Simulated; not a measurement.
## MoSSe/MoSSe (bilayer of trigonal-prismatic sheets): the gap up the ladder of methods

Aim: the gap of MoSSe/MoSSe (bilayer of trigonal-prismatic sheets) at several levels of theory on one structure, with the time that each takes.

Calculated with an electronic-structure code; density functionals, hybrids and G0W0, plane waves, PAW.

## Step 1: The structure

The cell holds 6 atoms: 2 Mo, 2 S and 2 Se. Its edges and angles: a = 3.217 Å, b = 3.217 Å, c = 42.000 Å, α = 90.0°, β = 90.0°, γ = 120.0°. Regions: layer 1 (MoSSe), 3 atoms (1 Mo, 1 S and 1 Se); layer 2 (MoSSe), 3 atoms (1 Mo, 1 S and 1 Se). Vacuum lies along c.

The structure was relaxed with PBE-D3(BJ). The runs that relaxed it are not among those shown. The Coulomb interaction is cut off across the vacuum.

## Step 2: PBE on the 9×9×1 mesh

Levels along a band path, at the cheap level, show where the edges lie and whether the meshes to come will hold them.

This step: DFT, PBE, plane waves, PAW; PAW set soft_1.

File input.yaml:

```yaml
crystal:
  lattice:
    - [3.2167932101, 0.0, 0.0]
    - [-1.6083966051, 2.7858246387, 0.0]
    - [0.0, 0.0, 42.0]
  atoms:
    - { symbol: Mo, position: [0.3333333333, 0.6666666667, 0.4289612056] }
    - { symbol: S, position: [0.6666666667, 0.3333333333, 0.4653944444] }
    - { symbol: Se, position: [0.6666666667, 0.3333333333, 0.3882719404] }
    - { symbol: Mo, position: [0.6666666667, 0.3333333333, 0.5752284647] }
    - { symbol: S, position: [0.0, 0.0, 0.6117280596] }
    - { symbol: Se, position: [0.0, 0.0, 0.5345905573] }
  periodic: [true, true, false]
kpoints:
  mp_grid: { grid: [9, 9, 1] }
  band_path:
    path:
      - [0, 0, 0]
      - [0.5, 0, 0]
      - [0.3333333333333, 0.3333333333333, 0]
      - [0, 0, 0]
    npoints: 10
hamiltonian:
  xc: pbe
  pseudopotentials: { kind: paw, paw: { folder: soft_1 } }
scf:
  occupations: { method: fermi_dirac, width: 0.02 }
  n_extra_bands: 6
output:
  eigenvalues: true
  write_density: true
  write_potential: true
  elf: true
  volumetric_format: npy
```

On the command line:

```
> dft run input.yaml --threads 4 --pin off --max-ram 17510MiB --backend cpu --events-out ev --progress --plain --runs-dir out
```

Numbers of over 12 decimals in the logs are rounded to 6 here.

Log:

```text
scf.n_extra_bands = 6 over 36 filled bands (N_el = 72.0): the run solves 42 bands
Engine: dft, x86_64-unknown-linux-gnu
Pseudopotentials: kind: paw
Pseudopotential: Mo, paw, valence charge 14, recommended cutoff 420 eV (normal), soft_1/Mo.paw
Pseudopotential: S, paw, valence charge 6, recommended cutoff 420 eV (normal), soft_1/S.paw
Pseudopotential: Se, paw, valence charge 16, recommended cutoff 420 eV (normal), soft_1/Se.paw
Functional definition: PBE
  parameter kappa = 0.804
  parameter beta = 0.066725
  exchange = pbe_x(kappa = kappa, mu = beta*pi^2/3)
  correlation = pbe_c(beta = beta)
Crystal: 6 atoms, lattice volume = 376.380 Å³
Basis set: ecut = 420 eV, 7473 PW (Γ)
Bands: 42, of which v1, the nominal top of the filled ones, is band 36 counted from 1 (35 counted from 0)
Symmetry: 6 space group operations
Space group: P3m1 (ITA 156), of the structure as read, at distance tolerance 7.2e-5 Å
k-points: 12 of 81 (time reversal used)
Non-local potential: Mo, projectors of the file, l = 0: 3, l = 1: 2, l = 2: 2, l = 3: 1
Non-local potential: S, projectors of the file, l = 0: 2, l = 1: 2, l = 2: 1
Non-local potential: Se, projectors of the file, l = 0: 2, l = 1: 2, l = 2: 3, l = 3: 1
PAW form: soft (Blöchl's): semilocal exchange-correlation on the pseudo side does not see the compensation charge
PAW one-centre angular grid: Mo, 590 points (default); XC on 64 Gauss nodes
PAW one-centre angular grid: S, 110 points (default); XC on 64 Gauss nodes
PAW one-centre angular grid: Se, 590 points (default); XC on 64 Gauss nodes
Initial density: superposition of atomic densities (neutral atoms: chi_scale 0, normalization atom)
Initial wavefunctions: pseudopotential atomic-orbital guess
Functional: x = pbe(κ = 0.804, μ = 0.219515), c = pbe(β = 0.066725)
SCF iter   1: F=—  HF=-22661.407346 eV  |F-HF|=—  |Δ(HF+E_count)|=         —  Δρ=4.30e-2  dr2=1.08e1  ethr=3.10e-3  ⟨swp⟩=17.1  Hψ=3373  notcnv=0
preconditioner: auto → Resta (q_TF=auto, 2.071 Å⁻¹)  ε∞=2.9  [insulator: Δε(μ)=1.200 eV  Ē_g=8.351 eV  σ=0.020 eV  W_gap=1.00  n_scr=26 (ndim 8)  ℏωp=11.5 eV  f_vac=0.688  D(μ)=0.00/eV (n_scr^D=0)  ε∞_Penn≈2.9  vacuum switching on, ρ_ref=5.1e-3 e/Å³]
SCF iter   2: F=—  HF=-22660.071618 eV  |F-HF|=—  |Δ(HF+E_count)|=    1.34e0  Δρ=2.63e-2  dr2=8.63e0  ethr=3.10e-3  ⟨swp⟩=4.8  Hψ=1426  notcnv=0  defer=18
preconditioner: auto → LDOS  [insulator: Δε(μ)=0.079 eV  Ē_g=7.278 eV  σ=0.020 eV  W_gap=0.53  n_scr=26 (ndim 8)  ℏωp=11.5 eV  f_vac=0.689  D(μ)=0.81/eV (n_scr^D=8)  ε∞_Penn≈3.5  β→1.0]
SCF iter   3: F=—  HF=-22659.269830 eV  |F-HF|=—  |Δ(HF+E_count)|=   8.02e-1  Δρ=1.16e-2  dr2=2.11e0  ethr=3.10e-3  ⟨swp⟩=4.8  Hψ=1098  notcnv=0  defer=16
SCF iter   4: F=—  HF=-22659.086731 eV  |F-HF|=—  |Δ(HF+E_count)|=   1.83e-1  Δρ=5.89e-3  dr2=1.10e0  ethr=2.93e-3  ⟨swp⟩=3.8  Hψ=942  notcnv=0  defer=19
SCF iter   5: F=—  HF=-22659.000810 eV  |F-HF|=—  |Δ(HF+E_count)|=   8.59e-2  Δρ=3.15e-3  dr2=1.94e-1  ethr=1.53e-3  ⟨swp⟩=4.3  Hψ=1096  notcnv=0  defer=17
SCF iter   6: F=—  HF=-22658.990304 eV  |F-HF|=—  |Δ(HF+E_count)|=   1.05e-2  Δρ=1.67e-3  dr2=6.87e-2  ethr=2.70e-4  ⟨swp⟩=3.8  Hψ=819  notcnv=0  defer=17
SCF iter   7: F=—  HF=-22658.985103 eV  |F-HF|=—  |Δ(HF+E_count)|=   5.20e-3  Δρ=4.59e-4  dr2=3.64e-3  ethr=9.54e-5  ⟨swp⟩=3.6  Hψ=745  notcnv=0  defer=17
SCF iter   8: F=—  HF=-22658.985137 eV  |F-HF|=—  |Δ(HF+E_count)|=   3.39e-5  Δρ=3.18e-4  dr2=4.93e-4  ethr=5.05e-6  ⟨swp⟩=3.3  Hψ=1042  notcnv=0  defer=18
SCF iter   9: F=—  HF=-22658.985125 eV  |F-HF|=—  |Δ(HF+E_count)|=   1.26e-5  Δρ=1.65e-4  dr2=9.57e-5  ethr=6.84e-7  ⟨swp⟩=3.0  Hψ=1004  notcnv=0  defer=17
SCF iter  10: F=—  HF=-22658.985139 eV  |F-HF|=—  |Δ(HF+E_count)|=   1.47e-5  Δρ=6.53e-5  dr2=6.25e-6  ethr=1.33e-7  ⟨swp⟩=3.2  Hψ=871  notcnv=0  defer=17
SCF iter  11: F=—  HF=-22658.985149 eV  |F-HF|=—  |Δ(HF+E_count)|=   9.53e-6  Δρ=2.19e-5  dr2=8.59e-7  ethr=8.68e-9  ⟨swp⟩=3.2  Hψ=1074  notcnv=0  defer=17
SCF iter  12: F=-22658.985150 eV  HF=-22658.985150 eV  |F-HF|=8.94e-9  |Δ(HF+E_count)|=   1.35e-6  Δρ=5.45e-6  dr2=9.55e-8  ethr=1.39e-10  ⟨swp⟩=16.2  Hψ=2584  notcnv=0
SCF 1 converged in 12 iterations: F = -22658.985150 eV  dr2 = 9.55e-8
[...]
NSCF: frozen V_eff on 31 k-points
WARN: The output density's exchange-correlation potential varies sharply where the density is thin. Do not read a vacuum level from v_tot or v_xc, or from such a field of the output density. On a cell that repeats whose density bears no net charge and no dipole along the vacuum's axis use v_es (v_loc + v_h of the components); under efield.dipole_correction with no amplitude use v_es + v_field, which holds any externa [...]
SCF converged after 12 iterations
Free energy (F): -22658.985150 eV
Harris-Foulkes:  -22658.985150 eV  (|F-HF|=8.94e-9)
Internal energy: -22658.985150 eV  (E = F + TS)
E sigma→0 (E₀):  -22658.985150 eV
Fermi energy:    -4.676276 eV
--- Per-component energies (eV) ---
  E_band       = -2194.630267
  E_kinetic    = 1279.764532
  E_local      = -357126.438764  (includes V_loc(G=0)·N_el)
  E_nonlocal   = -343.165534
  E_hartree    = 177748.526330
  E_xc         = -702.129207
  E_vxc        = -787.924703  (∫ρ·V_xc dr)
  E_paw        = -11900.368300  (= ΣΔE_a)
  E_vpaw       = -713.947876  (= ΣTr[D̂ρ^β])
  E_aug_tail   = -0.000646  (compensation charges beyond the density's cutoff)
  E_ewald      = 168384.826440
  E_smearing   = -0.000000  (= −TS)
  E_closure    = -0.000000  (closes the sum)
  Σ components = -22658.985150   (vs F -22658.985150, Δ=0.00e0)
--- Band table (eV; the first three rows and the last of 12) ---
  k-point 0: bands = [... 32 lower, -6.5015, -6.5015, -5.7377, -5.1020, -3.0579, -3.0579, -2.6850, -2.6850, ... 2 higher]
  k-point 1: bands = [... 32 lower, -6.7284, -6.5185, -5.7251, -5.3536, -3.3652, -3.1605, -3.0253, -2.7169, ... 2 higher]
  k-point 2: bands = [... 32 lower, -6.8355, -6.7559, -6.2750, -5.8954, -3.9519, -3.4415, -3.4105, -2.8654, ... 2 higher]
  k-point 11: bands = [... 32 lower, -7.8901, -7.5416, -5.8966, -5.3525, -4.2356, -3.6769, -3.1490, -2.5798, ... 2 higher]
```

Wall time 15 s (4 threads of Intel Xeon Platinum 8375C at 2.90GHz (Ice Lake), shared host); peak memory 0.88 GiB; 53 s of CPU time.

Numbers from this step:

* filled bands: 36
* gap: 0.8664 eV
* valence top at: Γ
* conduction bottom at: K
* least direct gap: 1.117 eV
* cell height: 42 Å
* thickness between outer atoms: 9.385 Å
* ionisation potential (top face): 5.757 eV
* electron affinity (top face): 4.891 eV

The gap is indirect, with the least direct gap 0.25 eV higher.

## Step 3: PBE+SOC on the 9×9×1 mesh

Spin-orbit coupling can split or shift the edges; a non-collinear run measures by how much.

This step: DFT, PBE with spin-orbit coupling, plane waves, PAW; PAW set soft_1.

input.yaml: that of step 2 with these lines changed.

```diff
@@ -16,19 +16,14 @@
   band_path:
-    path:
-      - [0, 0, 0]
-      - [0.5, 0, 0]
-      - [0.3333333333333, 0.3333333333333, 0]
-      - [0, 0, 0]
-    npoints: 10
+    path: [[0.0, 0.0, 0.0], [0.5, 0.0, 0.0], [0.3333333333, 0.3333333333, 0.0]]
+    npoints: 1
 hamiltonian:
   xc: pbe
-  pseudopotentials: { kind: paw, paw: { folder: soft_1 } }
+  pseudopotentials: { kind: paw_fr, paw: { folder: soft_1 } }
 scf:
   occupations: { method: fermi_dirac, width: 0.02 }
-  n_extra_bands: 6
+  n_extra_bands: 12
+magnetization:
+  noncollinear: true
+  spin_orbit: true
 output:
   eigenvalues: true
-  write_density: true
-  write_potential: true
-  elf: true
-  volumetric_format: npy
```

Log:

```text
[...]
non-collinear run that drives no moment, with spin-orbit: no starting moment large enough to seed its density (crystal.atoms[].spin), no starting occupations that ask for one, no magnetisation constraint and no magnetic field, so the semilocal B_xc is pinned to zero
Crystal: 6 atoms, lattice volume = 376.380 Å³
Basis set: ecut = 420 eV, 7473 PW (Γ)
Bands: 84, of which v1, the nominal top of the filled ones, is band 72 counted from 1 (71 counted from 0)
Symmetry: 6 space group operations + 6 with time reversal
[...]
k-points: 12 of 81 (time reversal used)
Projection manifold: j_resolved (fully-relativistic pseudo-atomic orbitals)
[...]
SCF iter   1: F=—  HF=-22664.090530 eV  |F-HF|=—  |Δ(HF+E_count)|=         —  Δρ=4.31e-2  dr2=1.09e1  dr2_m=0.00e0 (ungated)  ethr=3.10e-3  |M|=0.00e0 ∫|m|=0.00e0 μB  |m|>n=0.0e0 m-floor=0.0e0 τ_xc=0.0e0  β_m=0.30  ⟨swp⟩=11.9  Hψ=6523  notcnv=0
[...]
site 1: m = (+0.0000, +0.0000, +0.0000) μB, |m| = 0.0000 μB  (R = 0.99 Å)
  site 2: m = (+0.0000, +0.0000, +0.0000) μB, |m| = 0.0000 μB  (R = 1.04 Å)
  site 3: m = (+0.0000, +0.0000, +0.0000) μB, |m| = 0.0000 μB  (R = 0.99 Å)
  site 4: m = (+0.0000, +0.0000, +0.0000) μB, |m| = 0.0000 μB  (R = 0.99 Å)
  site 5: m = (+0.0000, +0.0000, +0.0000) μB, |m| = 0.0000 μB  (R = 1.04 Å)
Free energy (F): -22661.661164 eV
[...]
Internal energy: -22661.661164 eV  (E = F + TS)
E sigma→0 (E₀):  -22661.661164 eV
Fermi energy:    -4.672493 eV
[...]
--- Band table (eV; the first three rows and the last of 12) ---
  k-point 0: bands = [... 68 lower, -5.7334, -5.7334, -5.0929, -5.0929, -3.1078, -3.1078, -3.0212, -3.0212, ... 8 higher]
  k-point 1: bands = [... 68 lower, -5.7308, -5.7171, -5.3474, -5.3419, -3.3857, -3.3744, -3.1670, -3.1532, ... 8 higher]
  k-point 2: bands = [... 68 lower, -6.2728, -6.2643, -5.8985, -5.8810, -3.9645, -3.9348, -3.4604, -3.4427, ... 8 higher]
  k-point 11: bands = [... 68 lower, -5.9770, -5.8100, -5.4313, -5.2649, -4.2429, -4.2293, -3.6834, -3.6693, ... 8 higher]
[key lines of the parts left out:]
SCF converged after 14 iterations
Magnetization: |M| = 0.0000 μB,  M = (+0.0000, +0.0000, +0.0000) μB
```

The job ended after 78 s (4 threads; peak memory 2.6 GiB; 4.7 min of CPU time).

This step gave:

```yaml
gap: 0.8500 eV
valence_top_at: Γ
conduction_bottom_at: K
least_direct_gap: 1.022 eV
cell_height: 42 Å
thickness_between_outer_atoms: 9.385 Å
ionisation_potential_top_face: 5.750 eV
electron_affinity_top_face: 4.900 eV
```

The gap stands −0.02 eV against PBE.

## Step 4: HSE06 on the 6×6×1 mesh

The screened hybrid is the usual rung above semilocal functionals: a quarter of exact exchange, cut off beyond a few ångström.

This step: DFT, HSE06, plane waves, PAW; PAW set soft_1.

input.yaml: that of step 3 with these lines changed.

```diff
@@ -14,3 +14,3 @@
 kpoints:
-  mp_grid: { grid: [9, 9, 1] }
+  mp_grid: { grid: [6, 6, 1] }
   band_path:
@@ -19,11 +19,12 @@
 hamiltonian:
-  xc: pbe
-  pseudopotentials: { kind: paw_fr, paw: { folder: soft_1 } }
+  xc: hse06
+  pseudopotentials: { kind: paw, paw: { folder: soft_1 } }
 scf:
-  occupations: { method: fermi_dirac, width: 0.02 }
-  n_extra_bands: 12
-magnetization:
-  noncollinear: true
-  spin_orbit: true
+  occupations: { method: fixed }
+  n_extra_bands: 6
 output:
   eigenvalues: true
+  write_density: true
+  write_potential: true
+  elf: true
+  volumetric_format: npy
```

Log:

```text
[...]
davidson cushion auto → on  (no smearing: the cushion is to keep the highest requested band from converging to the state above it; pin scf.eigensolver.cushion to override)
Crystal: 6 atoms, lattice volume = 376.380 Å³
Basis set: ecut = 420 eV, 7473 PW (Γ)
Bands: 42, of which v1, the nominal top of the filled ones, is band 36 counted from 1 (35 counted from 0)
Symmetry: 6 space group operations
[...]
k-points: 7 of 36 (time reversal used)
[...]
k-point 0: bands = [... 32 lower, -7.0419, -7.0419, -6.2426, -5.5179, -2.8061, -2.8061, -2.4395, -2.4395, ... 2 higher]
  k-point 1: bands = [... 32 lower, -7.4844, -7.1894, -6.4703, -6.0954, -3.5730, -3.0747, -3.0305, -2.6162, ... 2 higher]
  k-point 2: bands = [... 32 lower, -7.6206, -7.3360, -6.9957, -6.8449, -3.6855, -3.5778, -2.9952, -2.9392, ... 2 higher]
  k-point 6: bands = [... 32 lower, -8.6879, -8.3095, -6.3473, -5.7349, -4.2183, -3.5853, -2.8796, -2.2523, ... 2 higher]
  the weakly bound empty levels are not read free of the cell's end (exact_exchange)
[key lines of the parts left out:]
Free energy (F): -22666.946082 eV
Fermi energy:    -5.517871 eV
```

Run time: 2.7 min. Hardware: 4 threads; peak memory 5.9 GiB; 9.5 min of CPU time.

This step gave:

* gap: 1.300 eV
* valence top at: Γ
* conduction bottom at: K
* least direct gap: 1.517 eV
* ionisation potential (top face): 6.223 eV
* electron affinity (top face): 4.924 eV

The gap stands +0.43 eV against PBE.

## Step 5: G0W0@PBE, 6×6×1 mesh, 555 empty bands, screening to 75 eV, PAW set soft_1 files

G0W0 replaces the xc potential by the self-energy, built once from these orbitals. Only a window of levels is corrected, while the sums run over the empty bands that the input names. This step takes PAW set soft_1 files.

This step: G0W0 on PBE, plane waves, PAW; PAW set soft_1.

input.yaml: that of step 4 with these lines changed.

```diff
@@ -15,7 +15,4 @@
   mp_grid: { grid: [6, 6, 1] }
-  band_path:
-    path: [[0.0, 0.0, 0.0], [0.5, 0.0, 0.0], [0.3333333333, 0.3333333333, 0.0]]
-    npoints: 1
 hamiltonian:
-  xc: hse06
+  xc: pbe
   pseudopotentials: { kind: paw, paw: { folder: soft_1 } }
@@ -23,8 +20,8 @@
   occupations: { method: fixed }
-  n_extra_bands: 6
-output:
-  eigenvalues: true
-  write_density: true
-  write_potential: true
-  elf: true
-  volumetric_format: npy
+  convergence: { dr2_threshold: 1.0e-10 }
+gw:
+  n_empty_bands: 555
+  ecut_chi: 75.0
+  qp_bands: [v2, c2]
+  qp_kpoints: band_edges
+  screening: { model: contour_deformation }
```

Log:

```text
[...]
Crystal: 6 atoms, lattice volume = 376.380 Å³
Basis set: ecut = 420 eV, 7473 PW (Γ)
Bands: 44, of which v1, the nominal top of the filled ones, is band 36 counted from 1 (35 counted from 0)
Symmetry: 6 space group operations
[...]
k-points: 7 of 36 (time reversal used)
[...]
1    38     -3.3166   -14.0018    -4.0266   -18.6318  0.7294    -2.7027    -2.7131  root
[...]
6    35     -5.8945   -19.1296     0.5436   -18.6990  0.7231    -5.7818    -5.7816  root
     6    36     -5.3511   -19.0929     0.5454   -18.6564  0.7227    -5.2424    -5.2421  root
     6    37     -4.2351   -16.0346    -3.7493   -20.4572  0.7177    -3.5491    -3.5618  root
     6    38     -3.6768   -16.0256    -3.7650   -20.4692  0.7170    -2.9858    -2.9983  root
[key lines of the parts left out:]
SCF converged after 17 iterations
Free energy (F): -22658.984704 eV
Fermi energy:    -5.102030 eV
```

Elapsed: 7.8 min, on 4 threads; peak memory 6.9 GiB; 28 min of CPU time.

This step gave:

- bands summed: 591
- plane waves in the screening matrix: 539
- G0W0 gap on the mesh: 1.363 eV
- k of the valence top: 0, 0, 0
- k of the conduction bottom: 0.1667, 0.1667, 0
- starting gap on the mesh: 0.8669 eV
- least direct G0W0 gap on the computed points: 1.680 eV

The gap on the mesh goes from 0.87 eV to 1.36 eV, a correction of +0.50 eV, though a band edge has moved to another state.

## Step 6: The ladder

Times are wall times on 4 threads of Intel Xeon Platinum 8375C at 2.90GHz (Ice Lake), shared host, good to a factor of about two. G0W0 rows are gaps on the mesh, lowered by the amount that the mesh misses the start's edges, a rough step that assumes the same correction there, and left as they are where G0W0 moved an edge. Each GW time includes its own self-consistent start, and the row with a band path holds that path's cost.

```csv
level,mesh,"empty bands, cutoff",gap (eV),least direct gap (eV),time
PBE,9×9×1,-,0.87,1.12,15 s
PBE+SOC,9×9×1,-,0.85,1.02,78 s
HSE06,6×6×1,-,1.30,1.52,2.7 min
G0W0@PBE,6×6×1,"555, 75 eV",1.36,-,7.8 min
```

## Step 7: Results

```json
{
 "PBE": "0.87 eV",
 "PBE+SOC": "0.85 eV",
 "HSE06": "1.30 eV",
 "G0W0@PBE": "1.36 eV (591 bands)",
 "how G0W0 is read": "gap on the mesh, lowered by the amount that the mesh misses the start's edges, a rough step that assumes the same correction there",
 "known limits": "not at the basis limit; coarse mesh for a sheet; no spin-orbit coupling"
}
```

**Reading.** The lowest rung within 0.25 eV of G0W0@PBE is HSE06 (1.30 eV). Of the functionals, HSE06 lies nearest G0W0@PBE (−0.06 eV), at 0.35 times its time. Spin-orbit coupling changes the PBE gap by −0.02 eV; only rows marked SOC hold it. G0W0 puts an edge on another state, which the coupling can shift by another amount. Bands and cutoff are finite, so the gap is not at the basis limit. The miss can reach some tenths of an eV and take either sign; the mesh is an error of its own. The mesh in the plane is coarse for a sheet; gap and any exciton binding can still move on denser ones.

[Paths, hosts, dates, memory and timing lines, banners, echoed tables and standing remarks are left out of the program output.]

[Logs are printed without paths, hosts, clocks, repeated set-up lines and the standing remarks that a program may print on its own settings, such as how far it seeks lower states.]

[Runs of the session that timed out or met a known fault of the program may be left out.]

[Cells called generated may have been cut or substituted from an entry of the Crystallography Open Database or the Materials Project.]

[Hosts, paths, dates, database ids (printed as entryN), source tags and the programs' standing remarks are cut or masked in the printed files.]
